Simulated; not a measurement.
# Lattice dynamics of BaS (model cell, started as NiAs type), part 2 of 2

Aim: the vibrations of BaS (model cell, started as NiAs type), their spectra, and whether the structure is stable.

DFT PBEsol, scalar-relativistic, plane waves, PAW; PAW set soft_1.

So far. Step 4 (Tight relaxation): The forces vanish by symmetry and the pressure is 0.001 GPa, within the tolerances set. The cell now holds 31.86 Å³/atom. Step 5 (Linear response at the zone centre): Before it was imposed, the acoustic sum rule was missed by 3.4e-5 eV/Å² and the charge sum rule by 0.0029 e. Small misses are needed for a sound result but don't prove that mesh and cutoff are converged. The lowest optical mode is real, 48.8 cm⁻¹. The relaxed cell has a = 4.376, c = 7.684 Å (conventional setting).

The structure was built from a prototype and need not be the compound's stable phase.

**6. Phonons on a q mesh (continued)**

The phonon density of states has structure finer than the step of the table below, so its rows give means over 10 cm⁻¹, whole bins alone (the curve runs from 1 to 257 cm⁻¹). Peaks (cm⁻¹: height): 63.0: 0.122, 101.0: 0.0941, 161.0: 0.278.

Tetrahedra on a 18×18×8 mesh, mean over bins of 2 cm-1. Interpolated from a 3×3×2 q mesh. The phonon density of states by wavenumber; means over each step:

```tsv
wavenumber (cm⁻¹)	phonon density of states (1/cm⁻¹/cell)
10	9.1e-4
20	0.00440
30	0.0115
40	0.0269
50	0.0719
60	0.115
70	0.0832
80	0.0754
90	0.0507
100	0.0731
110	0.0608
120	0.0218
130	0.00415
140	0.0127
150	0.0837
160	0.209
170	0.0925
180	0.0348
190	0.0251
200	0.0265
210	0.0334
220	0.0397
230	0.0263
240	0.0131
250	0.00311
```

The partial phonon density of states has structure finer than the step of the table below, so its rows give means over 10 cm⁻¹, whole bins alone (the curve runs from -10 to 274 cm⁻¹). Peaks (cm⁻¹: height): Ba 59.8: 0.111, 102.7: 0.0924, 161.8: 0.0180; S 161.8: 0.225.

Phonopy on the run's constants, 15x15x7 mesh, Gaussian sigma 2.0 cm-1. Interpolated from a 3×3×2 q mesh. Partial phonon density of states against wavenumber; means over each step; values in 1/cm⁻¹/cell:

```tsv
wavenumber (cm⁻¹)	Ba	S
0	1.5e-4	3.7e-5
10	8.2e-4	1.8e-4
20	0.00391	8.1e-4
30	0.00977	0.00172
40	0.0244	0.00322
50	0.0678	0.00515
60	0.105	0.00575
70	0.0784	0.00425
80	0.0717	0.00470
90	0.0496	0.00451
100	0.0678	0.00415
110	0.0543	0.00311
120	0.0218	0.00126
130	0.00474	3.4e-4
140	0.00275	0.0131
150	0.00882	0.0752
160	0.0146	0.184
170	0.00513	0.0939
180	7.9e-4	0.0362
190	3.1e-4	0.0246
200	2.9e-4	0.0255
210	6.0e-4	0.0320
220	0.00149	0.0374
230	0.00229	0.0249
240	0.00182	0.0115
250	5.5e-4	0.00286
260	2.9e-5	1.3e-4
```

Harmonic thermodynamic functions per atom, from the density of states. Interpolated from a 3×3×2 q mesh. Thermodynamic functions, by row:

```tsv
T (K)	F_vib (meV/atom)	S (J/mol-atom/K)	C_V (J/mol-atom/K)
0	23.44	0	0
50	22.37	6.272	10.66
100	16.39	16.58	18.73
200	-9.05	31.3	23.05
300	-46.75	40.88	24.06
400	-92.9	47.86	24.44
500	-145.4	53.33	24.62
600	-203.1	57.83	24.72
700	-265.1	61.65	24.77
800	-330.7	64.96	24.81
900	-399.6	67.88	24.84
1000	-471.3	70.5	24.86
```

Harmonic mean-square displacement, third of the trace. Interpolated from a 3×3×2 q mesh. Mean square displacements, by row:

```tsv
T (K)	Ba1 U_eq (Å²)	Ba2 U_eq (Å²)	S3 U_eq (Å²)	S4 U_eq (Å²)
0	0.00173	0.00173	0.0034	0.0034
100	0.00439	0.00439	0.00514	0.00514
300	0.01241	0.01241	0.01238	0.01238
600	0.02468	0.02468	0.02415	0.02415
```

Symmetry leaves 6 wavevectors to solve. The lowest mode among them, the acoustic zeros apart, lies at q = (0, 0, -0.5) and is real, 39.5 cm⁻¹.

**7. Isotope substitution, element Ba, natural mass 137.327 amu**

An isotope changes the mass and not the force constants, so no new electronic calculation is needed; the shifts show which modes move this element.

The same force constants with the mass of Ba changed from 137.327 to 133.905 u (phonopy, no LO-TO term). Both lists are sorted by frequency; levels can cross, so a row need not hold one and the same mode. Modes under 3 cm⁻¹ are left out. Isotope shifts, by row, the first 40 of 45 rows:

```tsv
q	rank	natural mass (cm⁻¹)	changed mass (cm⁻¹)
0 0 0	4	48.82	49.44
0 0 0	5	48.82	49.44
0 0 0	6	137.3	137.8
0 0 0	7	137.5	137.8
0 0 0	8	137.5	139
0 0 0	9	147.4	147.8
0 0 0	10	158.7	158.7
0 0 0	11	158.7	158.7
0 0 0	12	231	231
0 0 -0.5	1	39.48	39.94
0 0 -0.5	2	39.48	39.94
0 0 -0.5	3	39.48	39.94
0 0 -0.5	4	39.48	39.94
0 0 -0.5	5	92.29	93.3
0 0 -0.5	6	92.29	93.3
0 0 -0.5	7	148.1	148.2
0 0 -0.5	8	148.1	148.2
0 0 -0.5	9	148.1	148.2
0 0 -0.5	10	148.1	148.2
0 0 -0.5	11	247	247.4
0 0 -0.5	12	247	247.4
0 0.3333 0	1	45.95	46.45
0 0.3333 0	2	48.38	48.96
0 0.3333 0	3	59.61	60.36
0 0.3333 0	4	82.78	83.81
0 0.3333 0	5	102.7	103.9
0 0.3333 0	6	109.2	110.4
0 0.3333 0	7	145.9	146.2
0 0.3333 0	8	160.2	160.3
0 0.3333 0	9	161.8	161.8
0 0.3333 0	10	170.2	170.4
0 0.3333 0	11	189	189.1
0 0.3333 0	12	229.1	229.3
0 0.3333 -0.5	1	54.85	55.51
0 0.3333 -0.5	2	54.85	55.51
0 0.3333 -0.5	3	74.77	75.61
0 0.3333 -0.5	4	74.77	75.61
0 0.3333 -0.5	5	103.3	104.6
0 0.3333 -0.5	6	103.3	104.6
0 0.3333 -0.5	7	153.7	153.8
```

A mode of this element alone would shift by +1.27 %. The highest zone-centre frequency without the field goes from 231.0 to 231.0 cm⁻¹ (+0.0 %). The product of the frequency ratios over all optical modes at Γ is 1.046; the product rule, (m/m′)^(3k/2) (M′/M)^(3/2) with k = 2 such atoms and M the mass of the cell, gives 1.046.

**8. Another isotope, element S, natural mass 32.06 amu**

The same for S, from 32.06 to 33.97 u.

A mode of this element alone would shift by -2.85 %. The highest zone-centre frequency without the field goes from 231.0 to 224.4 cm⁻¹ (-2.8 %). The product of the frequency ratios over all optical modes at Γ is 0.855; the product rule, (m/m′)^(3k/2) (M′/M)^(3/2) with k = 2 such atoms and M the mass of the cell, gives 0.855.

**9. What came out**

| Property | Result |
| --- | --- |
| space group after relaxation (within 0.01 Å) | P6_3/mmc |
| volume per atom | 31.9 Å³ |
| gap on the k-mesh | 2.26 eV |
| highest optical mode at the zone centre (no LO-TO term) | 231 cm⁻¹ |
| top of the zone-centre spectrum with the field | 258 cm⁻¹ |
| lowest optical zone-centre mode | 48.8 cm⁻¹ |
| mean high-frequency dielectric constant | 5.02 |
| mean static dielectric constant | 15.6 |
| largest Born charge (third of the trace) | 2.66 e |
| lowest mode on the q mesh (acoustic modes at Γ apart) | 39.5 cm⁻¹ |
| highest frequency on the path or at a solved wavevector | 258 cm⁻¹ |
| zero-point energy per atom | 23.4 meV |
| heat capacity at 300 K | 24.1 J/(mol atoms K) |
| vibrational entropy at 300 K | 40.9 J/(mol atoms K) |
| Debye temperature (second moment) | 256 K |
| imaginary modes on the 3×3×2 q mesh | none |

What this shows: The structure is a minimum as far as tested: no mode is imaginary at the 6 irreducible wavevectors of the 3×3×2 mesh, and the softest away from the acoustic zeros lies at 39 cm⁻¹. Without the field, the optical modes at Γ span 49 to 231 cm⁻¹. The highest mode in this list at Γ, 231.0 cm⁻¹, is mostly motion of S (100 % of the kinetic energy). With the macroscopic field of the longitudinal modes the top of the zone-centre spectrum lies at 258 cm⁻¹, against 231 cm⁻¹ without it. Lattice motion raises the mean dielectric constant from 5.015 to 15.64. The strongest infrared line is at 138 cm⁻¹. Averaged over orientations, the strongest Raman line at 532 nm and 300 K is at 159 cm⁻¹. The tensors are the static, non-resonant ones, while 532 nm light (2.33 eV) lies above the computed gap. The program warns that the interpolation holds no quadrupole term, so branches close to Γ can be off in this crystal. Spin-orbit coupling is left out, which can matter for the heavy elements here. The PAW files were made for PBE and serve the other functionals too. The starting cell was built on a prototype and not taken from a measurement, so the phase need not exist. These are harmonic frequencies at zero temperature: anharmonic shifts, linewidths and thermal expansion are left out.

Measured cost of this study's runs, whether or not they are used above (PBEsol, BaS, 4 atoms, k-mesh 6×6×4, cutoff 420 eV), all on 4 threads of Arm Neoverse V2, shared host:

| run | q-mesh | runs | wall time |
| --- | --- | --- | --- |
| SCF | – | 1 | 1.6 s |
| cell relaxation | – | 3 | 2.3 to 7.3 s each |
| DFPT phonons and Raman tensors | – | 1 | 4.8 min |
| DFPT phonons | 3×3×2 | 1 | 97 s |

[Logs are printed without paths, hosts, clocks, repeated set-up lines and the standing remarks that a program may print on its own settings, such as how far it seeks lower states.]

[Hosts, paths, dates, database ids (printed as entryN), source tags and the programs' standing remarks are cut or masked in the printed files.]
